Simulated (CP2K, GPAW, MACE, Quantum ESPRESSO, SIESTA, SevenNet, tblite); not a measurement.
# How far do other methods lie from plane waves? Al(111)/Mo(100) interface (82 atoms)

One geometry of Al(111)/Mo(100) interface (82 atoms) is solved by several programs and methods. How far do their forces lie from a plane-wave PBE run?

Results are calculated, not measured.

## (1) The structure

The cell holds 82 atoms (40 Al and 42 Mo), with edges of 13.05, 11.40 and 9.73 Å. Recipe: fcc Al(111), 2 repeat layers, 20 surface cells, strained -0.56 and -0.47 %; bcc Mo(100), 3 layers, 14 cells, +0.57 and +0.48 %; outer planes 2.58 Å apart and 2.57 Å at the second interface of the periodic stack; minimised with a classical potential (one cell length free). Then every atom was moved at random, 0.02 Å r.m.s. a Cartesian component. The density is 6.21 g/cm³.

## (2) The reference input

Quantum ESPRESSO 7.5: Kohn-Sham DFT, PBE, SSSP efficiency 1.3.0 pseudopotentials, plane waves. Its input, pw.in:

```
&control
  calculation = 'scf'
  pseudo_dir = './pseudo'
  outdir = './tmp'
  disk_io = 'none'
  tprnfor = .true.
  tstress = .true.
/
&system
  ibrav = 0
  nat = 82
  ntyp = 2
  ecutwfc = 45
  ecutrho = 360
  nosym = .true.
  occupations = 'smearing'
  smearing = 'fd'
  degauss = 0.003675
/
&electrons
  conv_thr = 4.1e-07
  electron_maxstep = 100
  mixing_beta = 0.2
  mixing_mode = 'local-TF'
  diagonalization = 'david'
/
ATOMIC_SPECIES
Al 26.982 Al.upf
Mo 95.950 Mo.upf
CELL_PARAMETERS angstrom
13.04950 0.00000 0.00000
-3.78322 10.75490 0.00000
0.00000 0.00000 9.73076
ATOMIC_POSITIONS crystal
Al 0.03143 0.97791 0.97758
Al 0.87223 0.28786 0.28395
Al 0.81424 0.01868 0.98625
Al 0.73301 0.39657 0.34232
[... 76 atom lines left out ...]
Mo 0.75424 0.41190 0.65998
Mo 0.72272 0.59108 0.81752
K_POINTS gamma
```

```console
$ OMP_NUM_THREADS=1 mpirun -np 4 pw.x -in pw.in > output.txt
```

The job ended after 5 min (4 MPI ranks of Arm Neoverse V2, shared host; peak memory 3.5 GiB; 20 min of CPU time).

It converged with an r.m.s. force component of 0.38 eV/Å and a pressure of -1.1 GPa.

## (3) The other programs

- CP2K 2026.2: Gaussian basis with GTH pseudopotentials and a plane-wave density; labels give functional, basis (MOLOPT sets; SR short-range, UZH the newer set with its own potentials), grid cutoff/relative cutoff and solver (OT: orbital transformation; TRS4, TC2, SIGN: linear-scaling purification with its sparsity filter), or its built-in tight binding.
- MACE: machine-learned potential, published weights.
- Quantum ESPRESSO 7.5: plane waves; labels (QE) give functional, pseudopotential set and cutoffs of waves/density.
- SIESTA 5.4.2: numerical atomic orbitals, whose automatically made sets are far from complete, with PseudoDojo norm-conserving potentials that we converted to its format (checked against plane waves on the same files for H, C, O, Si, Ge and Ca alone); labels give functional, basis size, energy shift and mesh cutoff.
- SevenNet: machine-learned potential, published weights.
- tblite 0.8.0: extended tight binding, driven from Python.

All use the same cell and atoms, and the electronic-structure runs the same k-mesh.

## (4) All runs compared

Differences are against the reference: forces as r.m.s. over components, share as that over the reference's r.m.s. force, slope as the fitted ratio of a run's forces to the reference's.

| run | Δ force, r.m.s. (meV/Å) | share (%) | slope | Δ pressure (GPa) | cores | CPU time | memory (GiB) |
| --- | --- | --- | --- | --- | --- | --- | --- |
| reference | - | - | - | - | 4 | 20 min | 3.5 |
| CP2K PBE, DZVP-UZH, 210/50 Ry, diagonalisation (coarse) | 42.5 | 11.1 | 1.008 | 1.01 | 4 | - | - |
| CP2K PBE, DZVP-UZH, 420/50 Ry, diagonalisation (coarse) | 42.4 | 11.0 | 1.008 | 1.02 | 4 | - | - |
| CP2K PBE, DZVP-UZH, 600/50 Ry, diagonalisation | 42.4 | 11.0 | 1.008 | 1.02 | 4 | - | - |
| CP2K PBE, SZV-MOLOPT-SR, 600/50 Ry, diagonalisation (coarse) | 218 | 56.7 | 0.951 | 4.82 | 2 | - | - |
| MACE MP-0b3 medium potential | 327 | 85.3 | 0.429 | 3.86 | 1 | - | - |
| MACE MPA-0 medium potential | 267 | 69.7 | 0.510 | 0.0845 | 1 | - | - |
| QE PBE+D3(BJ), sssp-1.3.0-efficiency, 45/360 Ry | 16.3 | 4.26 | 1.008 | -4.89 | 4 | 20 min | 3.6 |
| SIESTA PBE, DZP, shift 0.01 Ry, mesh 100 Ry (coarse) | 39.0 | 10.2 | 1.006 | -0.395 | 2 | - | - |
| SIESTA PBE, DZP, shift 0.01 Ry, mesh 300 Ry | 39.2 | 10.2 | 1.006 | -0.439 | 2 | - | - |
| SIESTA PBEsol, DZP, shift 0.01 Ry, mesh 300 Ry | 79.2 | 20.6 | 1.063 | -4.73 | 2 | - | - |
| SevenNet l3i5 potential | 310 | 80.9 | 0.382 | 1.05 | 1 | - | - |
| tblite GFN1-xTB | 1291 | 337 | 0.704 | -4.38 | 1 | - | - |

Rows marked coarse were listed beforehand as settings not expected to be converged; some can still land near the reference.

Runs without a result: GPAW PBE, LCAO dzp, h 0.2 Å (cut off at its time limit); GPAW PBE, LCAO dzp, h 0.22 Å (cut off at its time limit); GPAW RPBE, LCAO dzp, h 0.2 Å (cut off at its time limit).

CPU time is summed over cores on shared hosts, so it is rough.

## (5) Findings

Forces lie from 4.3 % (QE PBE+D3(BJ), sssp-1.3.0-efficiency, 45/360 Ry) to 337 % (tblite GFN1-xTB) of the reference's r.m.s. force of 0.38 eV/Å away from it. The PBE runs in local orbitals, coarse settings apart, differ by 10 % (SIESTA PBE, DZP, shift 0.01 Ry, mesh 300 Ry) to 11 % (CP2K PBE, DZVP-UZH, 600/50 Ry, diagonalisation); basis, grid and potentials can all enter. Tight binding differs by 337 % (tblite GFN1-xTB); it is another model, with fitted parameters of its own, and the xTB methods hold dispersion. Machine-learned potentials differ by 70 % (MACE MPA-0 medium potential) to 85 % (MACE MP-0b3 medium potential); they were trained on other programs' data. Among those trained on PBE data the slope goes as low as 0.38, with a correlation of 0.59, so directions differ as well as sizes.

In the reference's own program, potentials and cutoffs, a change of model alone moves forces by 4.3 % (QE PBE+D3(BJ), sssp-1.3.0-efficiency, 45/360 Ry). Other rows with another functional or a dispersion term differ by 21 % (SIESTA PBEsol, DZP, shift 0.01 Ry, mesh 300 Ry), which mixes the change of model with differences of basis and potentials. Runs with settings chosen to be coarse differ by 10 % (SIESTA PBE, DZP, shift 0.01 Ry, mesh 100 Ry) to 57 % (CP2K PBE, SZV-MOLOPT-SR, 600/50 Ry, diagonalisation), their programs' other errors included. From CP2K PBE, DZVP-UZH, 210/50 Ry, diagonalisation to the finer CP2K PBE, DZVP-UZH, 600/50 Ry, diagonalisation the share goes from 11.1 to 11.0 %, so the grid isn't what parts these runs from the reference. From SIESTA PBE, DZP, shift 0.01 Ry, mesh 100 Ry to the finer SIESTA PBE, DZP, shift 0.01 Ry, mesh 300 Ry the share goes from 10.2 to 10.2 %, so the grid isn't what parts these runs from the reference. Pressures at PBE, coarse settings apart, lie -0.44 to +1.02 GPa from the reference's.

**Limits.** Periodic xTB results under one method name differ between programs and library versions. The reference's pressure holds the uncorrected Pulay stress of its 45 Ry basis, so small pressure differences may be the reference's own error. Machine-learned potentials mimic data converged in k, so the reference's own k-point error enters their differences. The reference's stress is far from hydrostatic: its diagonal is 2.4, 1.6, -7.5 GPa, compression counted positive. The host structure and its lattice constant were typed by rule, without a check against the phase diagram. The electronic-structure runs sample only Γ, in a cell whose shortest periodic width is 10 Å, which is coarse for a cell with partly filled levels. Spin–orbit coupling is left out. The reference has no spin polarisation, so local moments can't form. Where levels are smeared, the DFT runs use Fermi–Dirac occupations at 580 K (0.05 eV), and energies are free energies. The atoms were displaced at random, and shares hang on the size of the forces that this gives. The reference's cutoffs and mesh weren't converged further here.

[Logs are printed without paths, hosts, clocks, repeated set-up lines and the standing remarks that a program may print on its own settings, such as how far it seeks lower states.]

[Hosts, paths, dates, database ids (printed as entryN), source tags and the programs' standing remarks are cut or masked in the printed files.]

[Cells were taken only where this reference lay near another plane-wave run.]
